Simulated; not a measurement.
# Pt(111) + 1 ML F (top) / vacuum / Pt(111): current against voltage, part 2 of 2

Wanted: I(V), the biased transmission and the potential profile of Pt(111) + 1 ML F (top) / vacuum / Pt(111).

unnamed code; plane-wave DFT, PBE, PAW files; relaxation of a short slab with its outermost layers held (the session's first sound run).

So far. Step 2 (Relaxation of a short slab): The largest force component on a free atom ends at 0.0030 eV/Å, under the tolerance of 0.03, after 5 steps.

## Step 3: Current against voltage

Bulk layers are now laid under and over the relaxed middle, so that the leads repeat exactly. The density is solved on a 8×8 mesh with one point along the slab's normal, since vacuum closes the cell; the transmission takes a finer 18×18 mesh, because tunnelling weighs small parts of the zone. The current is taken at 300 K, and the energy step of 0.036 eV resolves that Fermi function; the density is filled with the wider smearing of 0.1 eV, which the coarser mesh needs. The outer part of each lead acts as a reservoir. Both signs of the bias are run because the two electrodes differ.

This step: plane-wave DFT, PBE, PAW files; density and current solved under bias between two reservoirs (Landauer), middle relaxed in a short slab, bulk layers laid on.

System of this step: Pt(111) + 1 ML F (top) / vacuum / Pt(111). The cell holds 28 atoms: 27 Pt and 1 F. Cell: a = 2.773 Å, b = 2.773 Å, c = 77.665 Å, α = 90.0°, β = 90.0°, γ = 120.0°. It derives from Pt. Regions: left lead, 15 atoms (14 Pt and 1 F); right lead, 13 atoms (13 Pt). Vacuum lies along c.

File input.yaml:

```yaml
crystal:
  lattice:
    - [2.7731313745, 0.0, 0.0]
    - [-1.3865656872, 2.4016022183, 0.0]
    - [0.0, 0.0, 77.6651322367]
  atoms:
    - { symbol: Pt, position: [0.6666666667, 0.3333333333, 0.090130536] }
    - { symbol: Pt, position: [0.0, 0.0, 0.1192845749] }
    - { symbol: Pt, position: [0.3333333333, 0.6666666667, 0.1484386138] }
    - { symbol: Pt, position: [0.6666666667, 0.3333333333, 0.1775926527] }
    - { symbol: Pt, position: [0.0, 0.0, 0.2067466916] }
    - { symbol: Pt, position: [0.3333333333, 0.6666666667, 0.2359007305] }
    - { symbol: Pt, position: [0.6666666667, 0.3333333333, 0.2650547694] }
    - { symbol: Pt, position: [0.0, 0.0, 0.2942088083] }
    - { symbol: Pt, position: [0.3333333333, 0.6666666667, 0.3233628472] }
    - { symbol: Pt, position: [0.6666666667, 0.3333333333, 0.3525168861] }
    - { symbol: Pt, position: [0.0, 0.0, 0.3816709249] }
    - { symbol: Pt, position: [0.3333333333, 0.6666666667, 0.4108249638] }
    - { symbol: Pt, position: [0.6666666667, 0.3333333333, 0.440726146] }
    - { symbol: Pt, position: [0.0, 0.0, 0.4702592462] }
    - { symbol: F, position: [0.0, 0.0, 0.4949766185] }
    - { symbol: Pt, position: [0.0, 0.0, 0.5589871259] }
    - { symbol: Pt, position: [0.3333333333, 0.6666666667, 0.5891750362] }
    - { symbol: Pt, position: [0.6666666667, 0.3333333333, 0.6183290751] }
    - { symbol: Pt, position: [0.0, 0.0, 0.6474831139] }
    - { symbol: Pt, position: [0.3333333333, 0.6666666667, 0.6766371528] }
    - { symbol: Pt, position: [0.6666666667, 0.3333333333, 0.7057911917] }
    - { symbol: Pt, position: [0.0, 0.0, 0.7349452306] }
    - { symbol: Pt, position: [0.3333333333, 0.6666666667, 0.7640992695] }
    - { symbol: Pt, position: [0.6666666667, 0.3333333333, 0.7932533084] }
    - { symbol: Pt, position: [0.0, 0.0, 0.8224073473] }
    - { symbol: Pt, position: [0.3333333333, 0.6666666667, 0.8515613862] }
    - { symbol: Pt, position: [0.6666666667, 0.3333333333, 0.8807154251] }
    - { symbol: Pt, position: [0.0, 0.0, 0.909869464] }
kpoints:
  mp_grid: { grid: [8, 8, 1] }
hamiltonian:
  xc: pbe
scf:
  occupations: { method: fermi_dirac, width: 0.1 }
  max_iter: 80
output:
  current_voltage:
    leads: [[4, 5], [22, 23]]
    bias: [0.5, -0.5, 1.0, -1.0]
    kmesh: [18, 18]
    de: 0.036
    electrode_ends: [14, 15]
  write_potential: true
  write_density: true
  volumetric_format: npy
  elf: true
```

Run with:

```
$ dft run input.yaml --threads 4 --pin off --max-ram 15360MiB --backend cpu --events-out ev --progress --plain --runs-dir out
```

Numbers of over 12 decimals in the logs are rounded to 6 here.

The program printed:

```text
[...]
Crystal: 28 atoms, lattice volume = 517.247 Å³
Basis set: ecut = 420 eV, 10171 PW (Γ)
Bands: 296, of which v1, the nominal top of the filled ones, is band 247 counted from 1 (246 counted from 0)
Symmetry: 6 space group operations
[...]
k-points: 10 of 64 (time reversal used)
[...]
SCF iter   1: F=—  HF=-338958.851895 eV  |F-HF|=—  |Δ(HF+E_count)|=         —  Δρ=1.27e-1  dr2=2.95e4  ethr=1.77e-3  ⟨swp⟩=7.4  Hψ=12022  notcnv=0  defer=100
[...]
SCF iter  19: F=-338926.422783 eV  HF=-338926.422783 eV  |F-HF|=2.49e-8  |Δ(HF+E_count)|=   2.44e-9  Δρ=1.23e-6  dr2=2.68e-8  ethr=2.03e-11  ⟨swp⟩=12.2  Hψ=10241  notcnv=0
SCF 1 converged in 19 iterations: F = -338926.422783 eV  dr2 = 2.68e-8
[...]
bias +0 V, iteration  1: dr2 2.05e-1 eV, mean Fermi level 17.2490 eV
bias +0 V, iteration  2: dr2 7.08e-3 eV, mean Fermi level 17.2473 eV
bias +0 V, iteration  3: dr2 3.67e-3 eV, mean Fermi level 17.2501 eV
bias +0 V, iteration  4: dr2 4.95e-4 eV, mean Fermi level 17.2501 eV
bias +0 V, iteration  5: dr2 1.09e-4 eV, mean Fermi level 17.2505 eV
bias +0 V, iteration  6: dr2 1.54e-5 eV, mean Fermi level 17.2504 eV
bias +0 V, iteration  7: dr2 3.16e-6 eV, mean Fermi level 17.2504 eV
bias +0 V, iteration  8: dr2 2.63e-7 eV, mean Fermi level 17.2503 eV
bias +0 V, iteration  9: dr2 5.06e-8 eV, mean Fermi level 17.2504 eV
bias +0.5 V, iteration  1: dr2 3.86e3 eV, mean Fermi level 17.2662 eV
bias +0.5 V, iteration  2: dr2 7.37e2 eV, mean Fermi level 17.2481 eV
bias +0.5 V, iteration  3: dr2 1.40e0 eV, mean Fermi level 17.2385 eV
bias +0.5 V, iteration  4: dr2 1.08e0 eV, mean Fermi level 17.2413 eV
bias +0.5 V, iteration  5: dr2 5.21e-2 eV, mean Fermi level 17.2417 eV
bias +0.5 V, iteration  6: dr2 8.43e-3 eV, mean Fermi level 17.2416 eV
bias +0.5 V, iteration  7: dr2 5.79e-3 eV, mean Fermi level 17.2409 eV
bias +0.5 V, iteration  8: dr2 5.92e-5 eV, mean Fermi level 17.2406 eV
bias +0.5 V, iteration  9: dr2 1.27e-5 eV, mean Fermi level 17.2406 eV
bias +0.5 V, iteration 10: dr2 3.07e-6 eV, mean Fermi level 17.2407 eV
bias +0.5 V, iteration 11: dr2 2.72e-7 eV, mean Fermi level 17.2407 eV
bias +0.5 V, iteration 12: dr2 1.77e-7 eV, mean Fermi level 17.2407 eV
bias +0.5 V, iteration 13: dr2 4.23e-8 eV, mean Fermi level 17.2407 eV
bias -0.5 V, iteration  1: dr2 1.90e-4 eV, mean Fermi level 17.2600 eV
bias -0.5 V, iteration  2: dr2 5.17e-5 eV, mean Fermi level 17.2605 eV
bias -0.5 V, iteration  3: dr2 8.18e-6 eV, mean Fermi level 17.2606 eV
bias -0.5 V, iteration  4: dr2 1.27e-6 eV, mean Fermi level 17.2607 eV
bias -0.5 V, iteration  5: dr2 7.12e-7 eV, mean Fermi level 17.2607 eV
bias -0.5 V, iteration  6: dr2 2.77e-8 eV, mean Fermi level 17.2607 eV
bias +1 V, iteration  1: dr2 5.84e-4 eV, mean Fermi level 17.2296 eV
bias +1 V, iteration  2: dr2 2.48e-3 eV, mean Fermi level 17.2305 eV
bias +1 V, iteration  3: dr2 1.24e-3 eV, mean Fermi level 17.2303 eV
bias +1 V, iteration  4: dr2 2.45e-4 eV, mean Fermi level 17.2305 eV
bias +1 V, iteration  5: dr2 4.17e-5 eV, mean Fermi level 17.2305 eV
bias +1 V, iteration  6: dr2 1.61e-5 eV, mean Fermi level 17.2306 eV
bias +1 V, iteration  7: dr2 2.58e-5 eV, mean Fermi level 17.2306 eV
bias +1 V, iteration  8: dr2 4.11e-6 eV, mean Fermi level 17.2306 eV
bias +1 V, iteration  9: dr2 8.41e-7 eV, mean Fermi level 17.2306 eV
bias +1 V, iteration 10: dr2 2.84e-6 eV, mean Fermi level 17.2306 eV
bias +1 V, iteration 11: dr2 3.47e-7 eV, mean Fermi level 17.2306 eV
bias +1 V, iteration 12: dr2 7.78e-8 eV, mean Fermi level 17.2306 eV
bias -1 V, iteration  1: dr2 4.32e-4 eV, mean Fermi level 17.2701 eV
bias -1 V, iteration  2: dr2 2.73e-4 eV, mean Fermi level 17.2704 eV
bias -1 V, iteration  3: dr2 1.28e-4 eV, mean Fermi level 17.2704 eV
bias -1 V, iteration  4: dr2 3.59e-5 eV, mean Fermi level 17.2705 eV
bias -1 V, iteration  5: dr2 8.19e-6 eV, mean Fermi level 17.2706 eV
bias -1 V, iteration  6: dr2 8.71e-6 eV, mean Fermi level 17.2706 eV
bias -1 V, iteration  7: dr2 1.61e-6 eV, mean Fermi level 17.2706 eV
bias -1 V, iteration  8: dr2 2.75e-7 eV, mean Fermi level 17.2706 eV
bias -1 V, iteration  9: dr2 4.35e-7 eV, mean Fermi level 17.2706 eV
bias -1 V, iteration 10: dr2 8.69e-8 eV, mean Fermi level 17.2706 eV
transmission: 215 of 2146 steps passed
transmission: 430 of 2146 steps passed
[...]
transmission: 2146 of 2146 steps passed
WARN: The output density's exchange-correlation potential varies sharply where the density is thin. Do not read a vacuum level from v_tot or v_xc, or from such a field of the output density. On a cell that repeats whose density bears no net charge and no dipole along the vacuum's axis use v_es (v_loc + v_h of the components); under efield.dipole_correction with no amplitude use v_es + v_field, which holds any externa [...]
SCF converged after 19 iterations
Free energy (F): -338926.422783 eV
[...]
Internal energy: -338924.826429 eV  (E = F + TS)
E sigma→0 (E₀):  -338925.624606 eV
Entropy (-TS):   -1.596355 eV (-57.013 meV/atom)
Fermi energy:    17.245528 eV
[...]
--- Band table (eV; the first three rows and the last of 10) ---
  k-point 0: bands = [... 243 lower, 16.0290, 16.1465, 16.1465, 16.2877, 16.2877, 16.3420, 16.4117, 16.4117, ... 45 higher]
  k-point 1: bands = [... 243 lower, 16.0073, 16.0910, 16.0955, 16.2004, 16.2730, 16.3225, 16.3936, 16.4490, ... 45 higher]
  k-point 2: bands = [... 243 lower, 16.2953, 16.3543, 16.4014, 16.4216, 16.4608, 16.5201, 16.6303, 16.7578, ... 45 higher]
  k-point 9: bands = [... 243 lower, 17.2924, 17.3049, 17.3067, 18.0608, 21.1488, 21.1534, 21.1553, 21.1600, ... 45 higher]
--- Current–voltage curve ---
  leads      : [4, 5] from 7.00 to 31.91 and [22, 23] from 45.76 to 70.67 Å, reservoirs outside 22.85 and 54.82
  electrodes : end at 38.44 and 43.41 Å
  density    : 317 bands, filled at a thermal energy of 1.000e-1 eV; current at 300 K
  bias (V)   current (A)   every other point   every other energy   edges, levels   drop (V)   electrons moved   misfit (meV)   iterations
        +0      0.0000e0            0.0000e0             0.0000e0        0.0000e0     +0.000            0.00e0           46.8   9
      +0.5     6.3747e-9           4.7104e-9            6.3756e-9      1.5329e-10     +0.500           5.62e-3           47.5   13
      -0.5    -1.6576e-8          -1.2499e-8           -1.6565e-8      9.6535e-10     -0.500          -5.64e-3           47.4   6
        +1     1.5864e-8           1.4056e-8            1.5699e-8      4.9313e-10     +0.999           1.12e-2           48.0   12
        -1    -3.6860e-8          -3.1824e-8           -3.6823e-8      3.8421e-10     -0.999          -1.13e-2           48.1   10
  At 0 V the conductance is 2.6231e-8 S, 3.9386e11 S/m².
```

Run time: 23 min. Hardware: 4 threads of Arm Neoverse V1, shared host; peak memory 4.2 GiB.

This step gave:

```yaml
free_energy: -338926.4228 eV
energy_at_zero_smearing: -338925.6246 eV
fermi_energy: 17.25 eV
conductance_at_0_v: 3.94e11 S/m²
conductance_at_0_v_per_cell: 3.39e-4 G₀
current_at_0p5_v: 6.37e-9 A
voltage_drop_at_0p5_v: 0.4996 V
current_at_minus_0p5_v: -1.66e-8 A
voltage_drop_at_minus_0p5_v: -0.4996 V
current_at_1_v: 1.59e-8 A
voltage_drop_at_1_v: 0.9992 V
current_at_minus_1_v: -3.69e-8 A
voltage_drop_at_minus_1_v: -0.9991 V
cell_area: 6.660 Å²
i_v_at_the_lowest_positive_bias_per_cell: 1.65e-4 G₀
```

Cell area 6.660 Å². Current through one cell, I against bias:

```
bias (V)  current through one cell, I (nA)
  -1.000                             -36.9
  -0.500                             -16.6
   0.000                                 0
   0.500                              6.37
   1.000                              15.9
```

Curves for up to five of the biases; the window between the two Fermi levels is ±V/2. Table of transmission per spin, zone mean by energy, zero at the mean Fermi level; read off at these points:

```
energy (eV)     0 V   0.5 V  -0.5 V     1 V    -1 V
     -0.792       -       -       -  9.1e-4  1.2e-4
     -0.720       -       -       -  6.3e-4  1.5e-4
     -0.648       -       -       -  4.5e-4  2.2e-4
     -0.540       -  3.3e-4  1.4e-4  3.4e-4  4.4e-4
     -0.468       -  3.0e-4  1.6e-4  3.5e-4  5.4e-4
     -0.396       -  1.6e-4  2.1e-4  2.4e-4  4.4e-4
     -0.324       -  1.3e-4  2.9e-4  2.5e-4  4.2e-4
     -0.252  1.8e-4  1.6e-4  4.0e-4  3.3e-4  4.9e-4
     -0.144  2.4e-4  1.1e-4  4.8e-4  1.2e-4  5.1e-4
     -0.072  2.6e-4  1.2e-4  4.9e-4  1.1e-4  4.4e-4
      0.000  3.4e-4  1.3e-4  4.2e-4  1.1e-4  4.4e-4
      0.072  3.9e-4  1.5e-4  3.9e-4  9.7e-5  4.7e-4
      0.108  4.1e-4  1.8e-4  4.1e-4  9.9e-5  6.1e-4
      0.144  3.7e-4  2.0e-4  4.1e-4  9.4e-5  5.2e-4
      0.252  3.4e-4  3.3e-4  4.1e-4  1.6e-4  4.8e-4
      0.324       -  3.9e-4  4.1e-4  2.1e-4  4.6e-4
      0.396       -  4.2e-4  4.6e-4  2.5e-4  4.6e-4
      0.468       -  4.0e-4  4.3e-4  3.7e-4  4.5e-4
      0.540       -  3.4e-4  4.1e-4  4.0e-4  4.6e-4
      0.648       -       -       -  4.5e-4  3.9e-4
      0.720       -       -       -  4.2e-4  3.9e-4
      0.792       -       -       -  3.7e-4  4.0e-4
```

Table of open channels of the leads at 0 V, zone mean by energy, zero at the Fermi level:

```
energy (eV)  channels left  channels right
     -0.288           1.84            1.84
     -0.252           1.97            1.97
     -0.216           2.06            2.06
     -0.180           2.08            2.08
     -0.144           2.15            2.15
     -0.108           1.91            1.91
     -0.072           1.93            1.93
     -0.036           1.99            1.99
      0.000           1.88            1.88
      0.036           1.79            1.79
      0.072           1.76            1.76
      0.108           1.64            1.64
      0.144           1.49            1.47
      0.180           1.29            1.29
      0.216           1.19            1.19
      0.252           1.18            1.18
      0.288           1.05            1.05
```

Hartree potential energy less that at 0 V, planar mean against z:

```
z (Å)  0.5 V (eV)  -0.5 V (eV)  1 V (eV)  -1 V (eV)
  0.0     -0.0123        0.007   -0.0224     0.0167
  2.5       0.104       -0.109     0.209     -0.214
  5.0       0.215       -0.219     0.430     -0.433
  7.5       0.240       -0.239     0.480     -0.479
 10.0       0.240       -0.239     0.480     -0.479
 12.5       0.240       -0.240     0.480     -0.480
 15.0       0.240       -0.240     0.480     -0.480
 17.5       0.240       -0.239     0.480     -0.479
 20.0       0.240       -0.240     0.479     -0.480
 22.5       0.240       -0.239     0.480     -0.479
 25.0       0.240       -0.239     0.480     -0.480
 27.5       0.240       -0.240     0.480     -0.480
 30.0       0.240       -0.240     0.480     -0.480
 32.5       0.240       -0.240     0.480     -0.480
 35.0       0.241       -0.240     0.482     -0.481
 37.5       0.234       -0.233     0.467     -0.467
 40.0      0.0539      -0.0518     0.109     -0.103
 42.5      -0.257        0.258    -0.513      0.515
 45.0      -0.259        0.260    -0.519      0.520
 47.5      -0.260        0.261    -0.520      0.521
 50.0      -0.260        0.260    -0.519      0.520
 52.5      -0.260        0.260    -0.520      0.520
 55.0      -0.259        0.260    -0.519      0.520
 57.5      -0.260        0.260    -0.521      0.518
 60.0      -0.259        0.260    -0.519      0.520
 62.5      -0.260        0.260    -0.520      0.520
 65.0      -0.260        0.260    -0.520      0.520
 67.5      -0.259        0.260    -0.519      0.520
 70.0      -0.259        0.260    -0.519      0.520
 72.5      -0.243        0.241    -0.484      0.481
 75.0      -0.136        0.131    -0.268      0.263
 77.5     -0.0200       0.0147   -0.0376     0.0319
```

Electrostatic potential energy in the ca plane at fractional y = 1.000, with atoms of Pt and F within 0.2 Å of it. With pseudopotentials it is smooth inside the atoms' cores, unlike the true potential.

Values in eV, 5 rows by 16 columns, each cell a mean:
```
-49   7  16  19  18  17 -12 -46   1  -5  25  24  21 -17 -42  15
 -1  15   3  14   8   8  12   1  20  23  25  24  22  11   2  16
 14  17  -7  11   1   2  17  15  22  25  25  24  23  18  15  16
-19  13   9  16  12  12   5 -17  16  17  25  24  22   2 -13  16
-57   4  18  20  19  18 -19 -54  -7 -13  25  24  21 -24 -49  14
```
Columns run along c (16.0 Å, from fractional 0.38 to 0.59 of the cell; values clipped at the 3rd and 97th percentile), rows up along a (2.8 Å). Atoms in or near the plane, at fractional coordinates: Pt at (0.38, 0.00), Pt at (0.47, 0.00), F at (0.49, 0.00), Pt at (0.56, 0.00).

ELF in the ca plane at fractional y = 1.000, with atoms of Pt and F within 0.2 Å of it. It is the smooth field of the valence electrons, not physical close to the nuclei.

Ten even steps from '0' (0.00) to '9' (0.81), each cell a mean:
```
88743333221223332368873688973000001247887432
77533333322233333356762489962000001235765332
44333344333334433334432145420000001233443323
33322355433345542223331000000000001223332223
33322345433345432233331012210000001233333223
55433333322233333345552379841000001234554322
88643333221223333368872699972000001246886432
88742333211123332268873776983000001257887432
```
Columns run along c (16.0 Å, from fractional 0.38 to 0.59 of the cell), rows up along a (2.8 Å). Atoms in or near the plane, at fractional coordinates: Pt at (0.38, 0.00), Pt at (0.47, 0.00), F at (0.49, 0.00), Pt at (0.56, 0.00).

Valence density in the ca plane at fractional y = 1.000, with atoms of Pt and F within 0.2 Å of it. It is the smooth field of the valence electrons, not physical close to the nuclei.

Ten even steps from '0' (0 e/Å³) to '9' (12 e/Å³), each cell a mean:
```
78410000000000000037841147300000000004774100
33200000000000000013310011000000000001331000
00000001000001000000000000000000000000000000
00000011100001100000000000000000000000000000
00000011000001100000000000000000000000000000
22100000000000000012210000000000000001221000
66300000000000000036630024100000000003663000
99510000000000000048951169400000000014995100
```
Columns run along c (16.0 Å, from fractional 0.38 to 0.59 of the cell), rows up along a (2.8 Å). Atoms in or near the plane, at fractional coordinates: Pt at (0.38, 0.00), Pt at (0.47, 0.00), F at (0.49, 0.00), Pt at (0.56, 0.00).

The biased cycles converged, and the potential of a lead differs from one period to the next by at most 48 meV, within some hundredths of an eV as wanted.

By hand: at 1 V the transmission averages 1.9e-4 per spin between −V/2 and V/2, so I ≈ G0 T V = 7.748×10⁻⁵ S × 1.9e-4 × 1 V = 1.5e-8 A, against 1.6e-8 A from the program's sum.

## Step 4: Slope of the curve

This step: plane-wave DFT, PBE, PAW files; density and current solved under bias between two reservoirs (Landauer), differences of the sweep.

The dI/dV by differences by bias:

```
bias (V)  dI/dV by differences (G0 a cell)
  -0.750                            5.2e-4
  -0.250                            4.3e-4
   0.250                            1.6e-4
   0.750                            2.4e-4
```

Rectification, by row:

```
|V| (V)  I(+V) / |I(-V)|
    0.5           0.3846
      1           0.4304
```

## Step 5: Summary of results

| Quantity | Value |
| --- | --- |
| conductance at 0 V | 3.9e11 S/m² |
| current density at -1 V | -5.53e11 A/m² |
| current density at -0.5 V | -2.49e11 A/m² |
| current density at 0.5 V | 9.57e10 A/m² |
| current density at 1 V | 2.38e11 A/m² |
| voltage drop at 1 V | 0.999 V |

In words: The junction passes 2.4e11 A/m² at 1 V and has a conductance of 3.9e11 S/m² at 0 V. With 3.4e-4 G0 per surface cell the junction is in the tunnelling regime. 99.9 % of the bias falls between the cuts in the two leads at 1 V, the rest at the reservoirs. From 0.5 to 1 V in size, I/V changes by a factor of 1.2 on the positive branch (superlinear) and 1.1 on the negative one (near linear). The conductance at 0 V is 2.1 times I/V at 0.5 V: the 0 V transmission averaged over ±0.25 eV is 3.1e-4; the step from there to 1.6e-4 is the change of the transmission under bias. At ±1 V the current is 2.3 times larger when the upper lead has the higher Fermi level, and the half mesh gives the same sense (2.3). On every other k-point the current differs by up to 26 % (at 0.5 V), so the mesh isn't converged. After relaxation the F layer stands 1.9 Å over the lower face and 5.0 Å under the upper one. A full monolayer in a 1×1 cell is an idealisation; many of these adsorbates order at lower coverage. Spin-orbit coupling is left out, which matters for Pt.

[Logs are printed without paths, hosts, clocks, repeated set-up lines and the standing remarks that a program may print on its own settings, such as how far it seeks lower states.]

[Hosts, paths, dates, database ids (printed as entryN), source tags and the programs' standing remarks are cut or masked in the printed files.]
